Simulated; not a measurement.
Entries from a set of simulations; values are calculated unless marked as measured.

```yaml
crystal:
  lattice:
    - [-2.895, 2.895, 2.403]
    - [2.895, -2.895, 2.403]
    - [2.895, 2.895, -2.403]
  atoms:
    - { symbol: Mn, position: [0.75, 0.75, 0.0], spin: 4.0 }
    - { symbol: Mn, position: [0.25, 0.25, 0.0], spin: 4.0 }
    - { symbol: Ti, position: [0.8319, 0.6681, 0.5], spin: 1.0 }
    - { symbol: Ti, position: [0.3319, 0.8319, 0.1638], spin: 1.0 }
    - { symbol: Ti, position: [0.1681, 0.3319, 0.5], spin: 1.0 }
    - { symbol: Ti, position: [0.6681, 0.1681, 0.8362], spin: 1.0 }
magnetization:
  spin_polarized: true
kpoints:
  mp_grid: { grid: [7, 7, 7] }
scf:
  occupations: { method: fermi_dirac, width: 0.05 }
hamiltonian:
  xc: pbesol
  pseudopotentials: { kind: paw, paw: { folder: soft_1 }, xc_functional: pbe }
relax:
  f_tol: 0.015
  max_steps: 70
  cell: {}
output:
  forces: true
  stress: true
# title: Ti2Mn: relaxing a made-up structure
# method: DFT, PBEsol, plane-wave PAW, files of the set soft_1, scalar-relativistic, ferromagnetic start, cell and ions relaxed at zero pressure; PAW set soft_1
# program: unnamed code
# settings: cutoff 420 eV, 7×7×7 k-mesh, Fermi-Dirac occupations, smearing width 0.05 eV, collinear spin, PAW set soft 1, starting moments 4 4 1 1 1 1 μB
# cost: 1 run, 58 s in all on 4 threads of Arm Neoverse V2, shared host (the runs of this entry)
# notes: The program’s warnings: seeded moment not kept.
# space group, relaxed: I4/mcm
# conventional cell: a = 5.779, b = 5.779, c = 5.271 Å; α = 90.0°, β = 90.0°, γ = 90.0°
# volume per atom: 14.67 Å³ (guess 13.43)
# total moment: 0.00 μB in the cell of 6 atoms
```

[Logs are printed without paths, hosts, clocks, repeated set-up lines and the standing remarks that a program may print on its own settings, such as how far it seeks lower states.]

[Hosts, paths, dates, database ids (printed as entryN), source tags and the programs' standing remarks are cut or masked in the printed files.]
